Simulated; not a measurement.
# Electron–phonon scattering in Fe (Im-3m), part 2 of 4

How good a conductor is Fe (Im-3m) when only phonons scatter, and how much computing does the answer need?

DFT PBE, scalar-relativistic, plane waves, PAW.

So far: Set-up; Relaxation.

**2. Relaxation (continued)**

ELF of down spins in the ac plane of the conventional cell at fractional y = 0.000, with atoms of Fe within 0.2 Å of it. It is the smooth field of the valence electrons, not physical close to the nuclei.

Values, 14 rows by 14 columns, each cell a mean:
```
0.83 0.77 0.61 0.31 0.13 0.17 0.34 0.43 0.30 0.14 0.15 0.38 0.65 0.79
0.69 0.63 0.49 0.26 0.16 0.23 0.39 0.47 0.37 0.20 0.15 0.30 0.51 0.65
0.40 0.37 0.30 0.19 0.20 0.33 0.46 0.51 0.44 0.30 0.18 0.20 0.30 0.38
0.15 0.16 0.17 0.20 0.31 0.42 0.49 0.52 0.49 0.41 0.27 0.18 0.15 0.15
0.12 0.16 0.22 0.33 0.42 0.47 0.49 0.49 0.49 0.47 0.41 0.30 0.20 0.14
0.27 0.31 0.38 0.46 0.49 0.49 0.47 0.45 0.47 0.49 0.49 0.44 0.37 0.30
0.41 0.43 0.48 0.51 0.51 0.48 0.44 0.43 0.45 0.49 0.52 0.51 0.47 0.43
0.31 0.35 0.41 0.48 0.50 0.49 0.46 0.44 0.47 0.49 0.49 0.46 0.39 0.34
0.14 0.17 0.25 0.36 0.45 0.48 0.49 0.48 0.49 0.47 0.42 0.33 0.23 0.17
0.12 0.13 0.15 0.22 0.34 0.45 0.50 0.51 0.49 0.42 0.31 0.20 0.16 0.13
0.32 0.30 0.23 0.18 0.22 0.36 0.48 0.51 0.46 0.33 0.20 0.19 0.26 0.31
0.65 0.59 0.45 0.23 0.15 0.25 0.41 0.48 0.38 0.22 0.17 0.30 0.49 0.61
0.81 0.75 0.59 0.30 0.13 0.17 0.35 0.43 0.31 0.16 0.16 0.37 0.63 0.77
0.88 0.81 0.65 0.32 0.12 0.14 0.31 0.41 0.27 0.12 0.15 0.40 0.69 0.83
```
Columns run along a (2.8 Å), rows up along c (2.8 Å), edges of the conventional cell, whose origin can differ from the input's. Atoms in or near the plane, at fractional coordinates: Fe at (0.00, 0.00).

The largest force is now zero by symmetry and the largest stress component 0.045 GPa, small enough for phonons.

**3. Phonons by linear response: q 2×2×2, k 8×8×8**

Couplings are defined for a stable lattice alone, so phonons come first.

input.yaml reads:

```yaml
crystal:
  lattice:
    - [-1.4157488348, 1.4157488348, 1.4157488348]
    - [1.4157488348, -1.4157488348, 1.4157488348]
    - [1.4157488348, 1.4157488348, -1.4157488348]
  atoms:
    - { symbol: Fe, position: [0.0, 0.0, 0.0], spin: 2.44 }
kpoints:
  mp_grid: { grid: [8, 8, 8] }
hamiltonian:
  xc: pbe
scf:
  occupations: { method: gaussian, width: 0.15 }
output:
  eigenvalues: true
  populations: true
magnetization:
  spin_polarized: true
phonons:
  method: dfpt
  qmesh: [2, 2, 2]
  temperatures: { t_max: 1000, t_step: 50 }
  qpath:
    path:
      - [[0.0, 0.0, 0.0], [0.5, -0.5, 0.5], [0.0, 0.0, 0.5], [0.0, 0.0, 0.0], [0.25, 0.25, 0.25], [0.5, -0.5, 0.5]]
      - [[0.25, 0.25, 0.25], [0.0, 0.0, 0.5]]
    npoints: 10
```

Run with:

```sh
> dft run input.yaml --threads 4 --pin off --max-ram 10240MiB --backend cpu --events-out ev --progress --plain --runs-dir out
```

Numbers of over 12 decimals in the logs are rounded to 6 here.

Output:

```text
[...]
Crystal: 1 atoms, lattice volume = 11.351 Å³
Basis set: ecut = 420 eV, 225 PW (Γ), exchange–correlation on 36×36×36 points (8 copies of the dense FFT grid, shifted against one another)
Bands: 14, of which v1, the nominal top of the filled ones, is band 8 counted from 1 (7 counted from 0)
Symmetry: 48 space group operations
[...]
k-points: 29 of 512
[...]
Starting moments: Σ|m| = 2.44 μB on 1 of 1 site
[...]
SCF 1 converged in 11 iterations: F = -4480.475272 eV  dr2 = 1.70e-9
[...]
a single point of the input's cell can leave the moments in the input for a lower state (scf.lower_state_search): this run first made a single point of its cell. This run's own SCFs start from the density of the state that the single point found, with the moments in the input. The single point stayed on the moments in the input.
[...]
Stability of the state it starts from, as read at its close in the collinear treatment: not read negative (Ritz values of 1 − χ₀K, real part plus size of imaginary part, from 0.33 to 0.43, by its mixing steps under the symmetry group of the SCF that read it); its run was given moments
[...]
SCF iter   5: F=-4480.475272 eV  HF=-4480.475272 eV  |F-HF|=0.00e0  |Δ(HF+E_count)|=  2.73e-12  Δρ=1.04e-7 (↑5.24e-8 ↓1.04e-7)  dr2=1.75e-12  dr2_m=1.39e-13  M=2.065 μB ∫|m|=2.191 μB  ethr=1.00e-12  ⟨swp⟩=3.3  Hψ=2822  notcnv=0
SCF 2 converged in 5 iterations: F = -4480.475272 eV  dr2 = 1.75e-12
NSCF: frozen V_eff on 29 k-points
[...]
DFPT response loops at q = (0, 0, 0) (fractional): preconditioner auto → Kerker (q_TF=auto, 2.889 Å⁻¹) (partly filled bands, converged f_vac=0.000); β = 1.00, the filter's whole step (`scf.mixing.beta` (0.30) is not read by the response loops under this deck's `scf.mixing.preconditioner`; to damp them name `kerker` or `kerker_dos`, under which they read `scf.mixing.beta`, and type it under 1.00, their step now; both keys bind the ground state too); Broyden in place of MSR1
[...]
SCF converged after 5 iterations
Magnetization: 2.0653 μB (9.0327 up, 6.9673 down)
Absolute magnetization: 2.1912 μB (∫|ρ↑−ρ↓|, with the PAW one-centre terms)
[...]
Per-site moments (μB) at R_I (Å): [(2.119028, 1.011511)]
Free energy (F): -4480.475272 eV
[...]
Internal energy: -4480.458490 eV  (E = F + TS)
E sigma→0 (E₀):  -4480.466881 eV
Entropy (-TS):   -0.016781 eV (-16.781 meV/atom)
Fermi energy:    18.570837 eV
[...]
--- Band table (eV; the first three rows and the last of 58) ---
  k-point 0 ↑: bands = [... 4 lower, 10.0360, 16.3129, 16.3129, 16.3129, 17.5046, 17.5046, 42.9380, 42.9380, ... 2 higher]
  k-point 1 ↑: bands = [... 4 lower, 10.6746, 16.1412, 16.2790, 16.6559, 17.3654, 17.5201, 39.8403, 42.0015, ... 2 higher]
  k-point 2 ↑: bands = [... 4 lower, 12.3131, 15.7431, 16.1443, 17.3533, 17.5512, 17.5751, 34.2776, 39.4554, ... 2 higher]
  k-point 28 ↓: bands = [... 4 lower, 15.4671, 15.4671, 20.8120, 20.8120, 20.8120, 28.6278, 28.6278, 28.6278, ... 2 higher]
--- Phonons (Γ-DFPT): 1 representative perturbation + reference (Σ response iterations 3) ---
  ASR residual: 7.573e-5 → 0.000e0 eV/Å²; symmetrization residual: 6.366e-12 eV/Å²
  ASR residual per site (eV/Å²): 7.57e-5
  Γ frequencies (cm⁻¹): 0.00 0.00 0.00
--- Phonons (arbitrary-q DFPT): 3 irreducible q on the 2×2×2 mesh ---
  q = [0.0000, 0.0000, 0.0000] (star 1, of the zone-centre solve; hermiticity 2.00e-9, symmetrization 8.41e-8): -0.00 -0.00 -0.00
  q = [0.0000, 0.0000, -0.5000] (star 6, 2 solved perturbations in 245 linear systems a pass and spin channel, the states on 150 of 512 k-point pairs; hermiticity 5.23e-14, symmetrization 1.17e-13): 183.44 200.80 305.46
  q = [-0.5000, -0.5000, -0.5000] (star 1, 1 solved perturbation on 59 of 512 k-point pairs; hermiticity 2.75e-14, symmetrization 9.51e-13): 265.80 265.80 265.80
  sum rule: each row above includes the acoustic sum rule's correction from the zone centre's row sums; it moved no ω² by more than (0.61 cm⁻¹)²
  mesh force constants: q→R imaginary residual 0.00e0; ASR residual 7.573e-5 → 0.000e0 eV/Å²; symmetrization residual 8.882e-15 eV/Å²
  interpolated dispersion: 62 rows × 3 modes
  density of states and harmonic sums: on the 30×30×30 q-mesh, interpolated from the force constants of a 2×2×2 supercell (no non-analytic term)
  largest difference from the sums on the solved wave vectors: F 5.67e-2 eV, S 8.90e-5 and C_V 3.23e-5 eV/K
  zero-point energy: 0.040747 eV/cell   skipped modes (ω ≤ 0): 3   left out of the sums: 3.70e-5 of the cell's modes: C_V's classical limit lies that fraction below 3 k_B per atom; for a crystal, a wire or a layer, F and S can be off by more, and a phonons.interpolated_qmesh denser along its periods is the remedy for the sampling
--- Löwdin populations: 1 site ---
  site symbol       q [e]    m [muB]
     0     Fe     15.7827     2.1350
  spilling = 0.013580 (of n_electrons = 16.000000)
```

Run time: 5 s. Hardware: 4 threads of Arm Neoverse V1, shared host; peak memory 0.46 GiB.

Numbers from this step:

| Quantity | Value |
| --- | --- |
| magnetization | 2.065 μB |
| absolute magnetization | 2.191 μB |
| site moments | 2.119 μB |
| zero point energy | 0.04075 eV/cell |
| share of imaginary modes in the plain interpolation between solved wavevectors | 0 |
| highest frequency, solved or plainly interpolated | 305.5 cm⁻¹ |
| Debye temperature (second moment) | 418 K |

Solved on the 2×2×2 mesh alone; all other wavevectors are interpolated. The phonon branches at the labelled points (cm⁻¹):

| point | branch 1 | branch 2 | branch 3 |
| --- | --- | --- | --- |
| Γ | 0 | 0 | 0 |
| halfway | 194 | 194 | 247 |
| H | 266 | 266 | 266 |
| halfway | 228 | 236 | 286 |
| N | 183 | 201 | 306 |
| halfway | 130 | 142 | 216 |
| Γ | 0 | 0 | 0 |
| halfway | 166 | 166 | 243 |
| P | 257 | 257 | 257 |
| halfway | 205 | 272 | 272 |
| H | 266 | 266 | 266 |
| jump to P | 257 | 257 | 257 |
| halfway | 209 | 230 | 293 |
| N | 183 | 201 | 306 |

The phonon branches as a text plot (rows in cm⁻¹):

```
    299 |                  ****                               ***
    286 |               ***    *              *             **
    274 |        **   **        *            * *  ******
    261 |       *  ****                     *   **      ****
    248 |     **  *    **                  *   *        *  **
    235 |        *      **                    *  *     *     *
    223 |    *  *        **                       *   *     ***
    210 |                 **     *        *  *       *         *
    197 |     **           *****            *      **         * *
    185 |                   *** * *                            **
    172 |   *                  *         * *
    159 |    *                  *
    146 |                        *
    134 |                        * *      *
    121 |  **                     *     *
    108 |                         *      *
     95 |                          **
     83 |  *                       *
     70 | *                             *
     57 |                           *  *
     45 | *                          *
     32 |                            * *
     19 |
      6 |*                            *
         Γ           H       N        Γ         P        H|P    N
```

Lowest modes at the softest wavevector of the mesh. Modes at q = (0.000, 0.000, 0.500):

| mode | frequency (cm⁻¹) |
| --- | --- |
| 1 | 183.4 |
| 2 | 200.8 |
| 3 | 305.5 |

Displacements in mode 1 (183.4 cm⁻¹), the largest set to 1, in the home cell:
```
Fe1 -1.00  1.00  0.00
```

Displacements in mode 3 (305.5 cm⁻¹), the largest set to 1, in the home cell:
```
Fe1 1.00 1.00 0.00
```

Among the solved wavevectors the lowest mode, translations apart, is 183 cm⁻¹, so these are real on this k mesh.

**4. Electron–phonon run: q 2×2×2, k 8×8×8, scattering 12×12×12**

A first run on coarse meshes.

input.yaml: that of step 3 with these lines changed.

```diff
@@ -27 +27,5 @@
     npoints: 10
+  electrical_resistivity:
+    mesh: [12, 12, 12]
+    temperatures: [20.0, 50.0, 80.0, 100.0, 150.0, 200.0, 273.0, 300.0, 400.0, 500.0, 600.0, 800.0]
+  electron_occupations: "off"
```

Output:

```text
[...]
Crystal: 1 atoms, lattice volume = 11.351 Å³
Basis set: ecut = 420 eV, 225 PW (Γ), exchange–correlation on 36×36×36 points (8 copies of the dense FFT grid, shifted against one another)
Bands: 14, of which v1, the nominal top of the filled ones, is band 8 counted from 1 (7 counted from 0)
Symmetry: 48 space group operations
[...]
k-points: 29 of 512
[...]
Starting moments: Σ|m| = 2.44 μB on 1 of 1 site
[...]
SCF 1 converged in 11 iterations: F = -4480.475272 eV  dr2 = 1.70e-9
[...]
SCF iter   5: F=-4480.475272 eV  HF=-4480.475272 eV  |F-HF|=0.00e0  |Δ(HF+E_count)|=  2.73e-12  Δρ=1.04e-7 (↑5.24e-8 ↓1.04e-7)  dr2=1.75e-12  dr2_m=1.39e-13  M=2.065 μB ∫|m|=2.191 μB  ethr=1.00e-12  ⟨swp⟩=3.3  Hψ=2822  notcnv=0
SCF 2 converged in 5 iterations: F = -4480.475272 eV  dr2 = 1.75e-12
[...]
SCF iter   5: F=-4480.475272 eV  HF=-4480.475272 eV  |F-HF|=9.09e-13  |Δ(HF+E_count)|=  2.73e-12  Δρ=1.03e-7 (↑5.15e-8 ↓1.03e-7)  dr2=1.73e-12  dr2_m=1.37e-13  M=2.065 μB ∫|m|=2.191 μB  ethr=1.00e-12  ⟨swp⟩=1.2  Hψ=1873  notcnv=0
SCF 3 converged in 5 iterations: F = -4480.475272 eV  dr2 = 1.73e-12
[...]
SCF converged after 5 iterations
Magnetization: 2.0653 μB (9.0327 up, 6.9673 down)
Absolute magnetization: 2.1912 μB (∫|ρ↑−ρ↓|, with the PAW one-centre terms)
[...]
Per-site moments (μB) at R_I (Å): [(2.119028, 1.011511)]
Free energy (F): -4480.475272 eV
[...]
Internal energy: -4480.458490 eV  (E = F + TS)
E sigma→0 (E₀):  -4480.466881 eV
Entropy (-TS):   -0.016781 eV (-16.781 meV/atom)
Fermi energy:    18.570837 eV
[...]
--- Band table (eV; the first three rows and the last of 58) ---
  k-point 0 ↑: bands = [... 4 lower, 10.0360, 16.3129, 16.3129, 16.3129, 17.5046, 17.5046, 42.9380, 42.9380, ... 2 higher]
  k-point 1 ↑: bands = [... 4 lower, 10.6746, 16.1412, 16.2790, 16.6559, 17.3654, 17.5201, 39.8403, 42.0015, ... 2 higher]
  k-point 2 ↑: bands = [... 4 lower, 12.3131, 15.7431, 16.1443, 17.3533, 17.5512, 17.5751, 34.2776, 39.4554, ... 2 higher]
  k-point 28 ↓: bands = [... 4 lower, 15.4671, 15.4671, 20.8120, 20.8120, 20.8120, 28.6278, 28.6278, 28.6278, ... 2 higher]
[...]
ASR residual: 7.548e-5 → 0.000e0 eV/Å²; symmetrization residual: 6.366e-12 eV/Å²
  ASR residual per site (eV/Å²): 7.55e-5
  Γ frequencies (cm⁻¹): 0.00 0.00 0.00
--- Phonons (arbitrary-q DFPT): 3 irreducible q on the 2×2×2 mesh ---
[...]
interpolated dispersion: 62 rows × 3 modes
[...]
--- Electrical resistivity: potentials and phonons of a 2×2×2 supercell ---
  scattering by harmonic phonons alone, with no dipole-dipole term; scattering by other electrons, impurities, surfaces and spin disorder is left out, and so is spin–orbit coupling
  the resistivity is that of a variational response, whose dependence on the energy is improved iteratively
  at the Fermi level of each mesh (of a tensor a third of its trace):
           mesh   spin    states/(eV spin)  plasma energy (eV)         λ      λ_tr    ħω_log (meV)
       12×12×12     up              0.6756              5.4345    0.2425    0.2637          23.164
       12×12×12   down              0.2452              3.6903    0.2217    0.2524          26.621
          6×6×6     up              0.5516              4.9031    0.2268    0.2489          25.826
          6×6×6   down              0.2163              2.8190    0.2013    0.2113          27.010
          3×3×3     up              0.5812              5.1676    0.3349    0.5685          27.618
          3×3×3   down              0.3233              3.3528    0.3151    0.4270          25.758
  resistivity on the deck's mesh, µΩ·cm:
     T (K)       trace/3  mesh converged            xx            yy            zz    lowest order   relaxation time
     20.00     3.8731e-4              no     3.8731e-4     3.8731e-4     3.8731e-4       2.0128e-3         7.6036e-4
     50.00     6.4363e-2              no     6.4363e-2     6.4363e-2     6.4363e-2       1.3038e-1         7.3177e-2
     80.00     4.3317e-1              no     4.3317e-1     4.3317e-1     4.3317e-1       6.5202e-1         4.5051e-1
    100.00     8.6261e-1              no     8.6261e-1     8.6261e-1     8.6261e-1        1.1519e0         8.6704e-1
    150.00      2.2059e0              no      2.2059e0      2.2059e0      2.2059e0        2.5537e0          2.1212e0
    200.00      3.5811e0              no      3.5811e0      3.5811e0      3.5811e0        3.9668e0          3.3956e0
    273.00      5.4918e0              no      5.4918e0      5.4918e0      5.4918e0        5.9713e0          5.1765e0
    300.00      6.1766e0              no      6.1766e0      6.1766e0      6.1766e0        6.6981e0          5.8172e0
    400.00      8.6486e0              no      8.6486e0      8.6486e0      8.6486e0        9.3438e0          8.1364e0
    500.00      1.1044e1              no      1.1044e1      1.1044e1      1.1044e1        1.1937e1          1.0391e1
    600.00      1.3370e1              no      1.3370e1      1.3370e1      1.3370e1        1.4491e1          1.2591e1
    800.00      1.7804e1              no      1.7804e1      1.7804e1      1.7804e1        1.9512e1          1.6796e1
  mean free path at 20 K (of a tensor a third of its trace): 406302 nm by what each carries, 149026 by the Fermi surface alone
[...]
Hall coefficient in a weak field at 80 K (a third of the trace): 1.348e-11 m³/C (as a tensor it moves by 47.5 % between the two finest meshes); by each state's relaxation time: (none: it, or that of a finer mesh, parts from a neighbouring mesh's by over half of the finer one's); by a constant relaxation time: 4.901e-11 m³/C
[...]
the resistivity times a path that all electrons share, by the Fermi surface of the deck's mesh alone (a third of the trace): 5.772e-16 Ω·m²
  not converged in the mesh (λ; λ_tr; the resistivity at 20 K by 38.01 %; the resistivity at 50 K by 11.42 %; the resistivity at 80 K by 14.64 %; the resistivity at 100 K by 15.89 %; the resistivity at 150 K by 17.94 %; the resistivity at 200 K by 18.20 %; the resistivity at 273 K by 16.99 %; the resistivity at 300 K by 16.39 %; the resistivity at 400 K by 14.31 %; the resistivity at 500 K by 12.97 %; the resistivity [...]
  vibrations of 8 cells: unjudged by the run; compare a larger repeat
  the changes of the potential over all sites missed a rigid shift's by 0.00 % (the site terms' by 0.01 %)
  between the force constants' wavevectors the phonons are obtained by Fourier interpolation alone: phonons.electron_occupations is off
--- Löwdin populations: 1 site ---
  site symbol       q [e]    m [muB]
     0     Fe     15.7827     2.1350
  spilling = 0.013580 (of n_electrons = 16.000000)
```

Wall time 45 s (4 threads); peak memory 0.67 GiB; 2.6 min of CPU time.

This step gave:

```
resistivity at 300 K                            : 6.177 μΩ cm
resistivity times mean free path                : 5.772, 5.772, 5.772 × 10⁻¹⁶ Ω m² (xx, yy, zz)
coupling λ by branch                            : 0.0984, 0.0799, 0.0587 (branches by rank of frequency)
coupling constant λ, spin up                    : 0.2425
coupling constant λ, spin down                  : 0.2217
log mean phonon energy ħω_log, spin up          : 23.16 meV
log mean phonon energy ħω_log, spin down        : 26.62 meV
density of states at the Fermi level, spin up   : 0.6756 states/eV a spin and cell
density of states at the Fermi level, spin down : 0.2452 states/eV a spin and cell
transport coupling constant λ_tr, spin up       : 0.2637, 0.2637, 0.2637 (xx, yy, zz)
transport coupling constant λ_tr, spin down     : 0.2524, 0.2524, 0.2524 (xx, yy, zz)
Drude plasma energy, spin up                    : 5.434, 5.434, 5.434 eV (xx, yy, zz)
Drude plasma energy, spin down                  : 3.69, 3.69, 3.69 eV (xx, yy, zz)
```

One curve a spin channel. Table of Eliashberg function α²F by phonon energy:

```csv
phonon energy (meV),α²F up,α²F tr up,α²F down,α²F tr down
2.5,0,0,0,0
5.0,5.4e-4,2.4e-4,6.8e-4,2.4e-4
7.5,0.00354,0.00157,0.00375,0.00195
10.0,0.00920,0.00458,0.00609,0.00472
12.5,0.0197,0.0117,0.00787,0.0069
15.0,0.0359,0.0235,0.00888,0.00736
17.5,0.0583,0.0417,0.0142,0.0130
20.0,0.0931,0.0724,0.0351,0.0323
22.5,0.166,0.147,0.100,0.0879
25.0,0.250,0.272,0.202,0.210
27.5,0.161,0.218,0.158,0.168
30.0,0.114,0.172,0.171,0.182
32.5,0.0779,0.131,0.232,0.322
35.0,0.183,0.295,0.290,0.449
37.5,0.0177,0.0288,0.0596,0.0903
```

Resistivity, by row:

```
T (K)  ρ_xx (μΩ cm)     ρ_yy     ρ_zz  ρ by Ziman's lowest order, mean  ρ by relaxation times, mean  within 2 % of the coarser mesh
   20       3.87e-4  3.87e-4  3.87e-4                         0.002013                      7.60e-4                              no
   50       0.06436  0.06436  0.06436                           0.1304                      0.07318                              no
   80        0.4332   0.4332   0.4332                            0.652                       0.4505                              no
  100        0.8626   0.8626   0.8626                            1.152                        0.867                              no
  150         2.206    2.206    2.206                            2.554                        2.121                              no
  200         3.581    3.581    3.581                            3.967                        3.396                              no
  273         5.492    5.492    5.492                            5.971                        5.177                              no
  300         6.177    6.177    6.177                            6.698                        5.817                              no
  400         8.649    8.649    8.649                            9.344                        8.136                              no
  500         11.04    11.04    11.04                            11.94                        10.39                              no
  600         13.37    13.37    13.37                            14.49                        12.59                              no
  800          17.8     17.8     17.8                            19.51                         16.8                              no
```

By its own test the run is not converged in the mesh. λ = 0.237 and 6.18 μΩ cm at 300 K. The run's own test puts 16 % between its two finest meshes on the component of the resistivity at 300 K that moves most, so it is not converged. By the run's own test λ of one spin channel moves by 9 % between its two finest scattering meshes.

[end of part 2 of 4]

[Logs are printed without paths, hosts, clocks, repeated set-up lines and the standing remarks that a program may print on its own settings, such as how far it seeks lower states.]

[Hosts, paths, dates, database ids (printed as entryN), source tags and the programs' standing remarks are cut or masked in the printed files.]
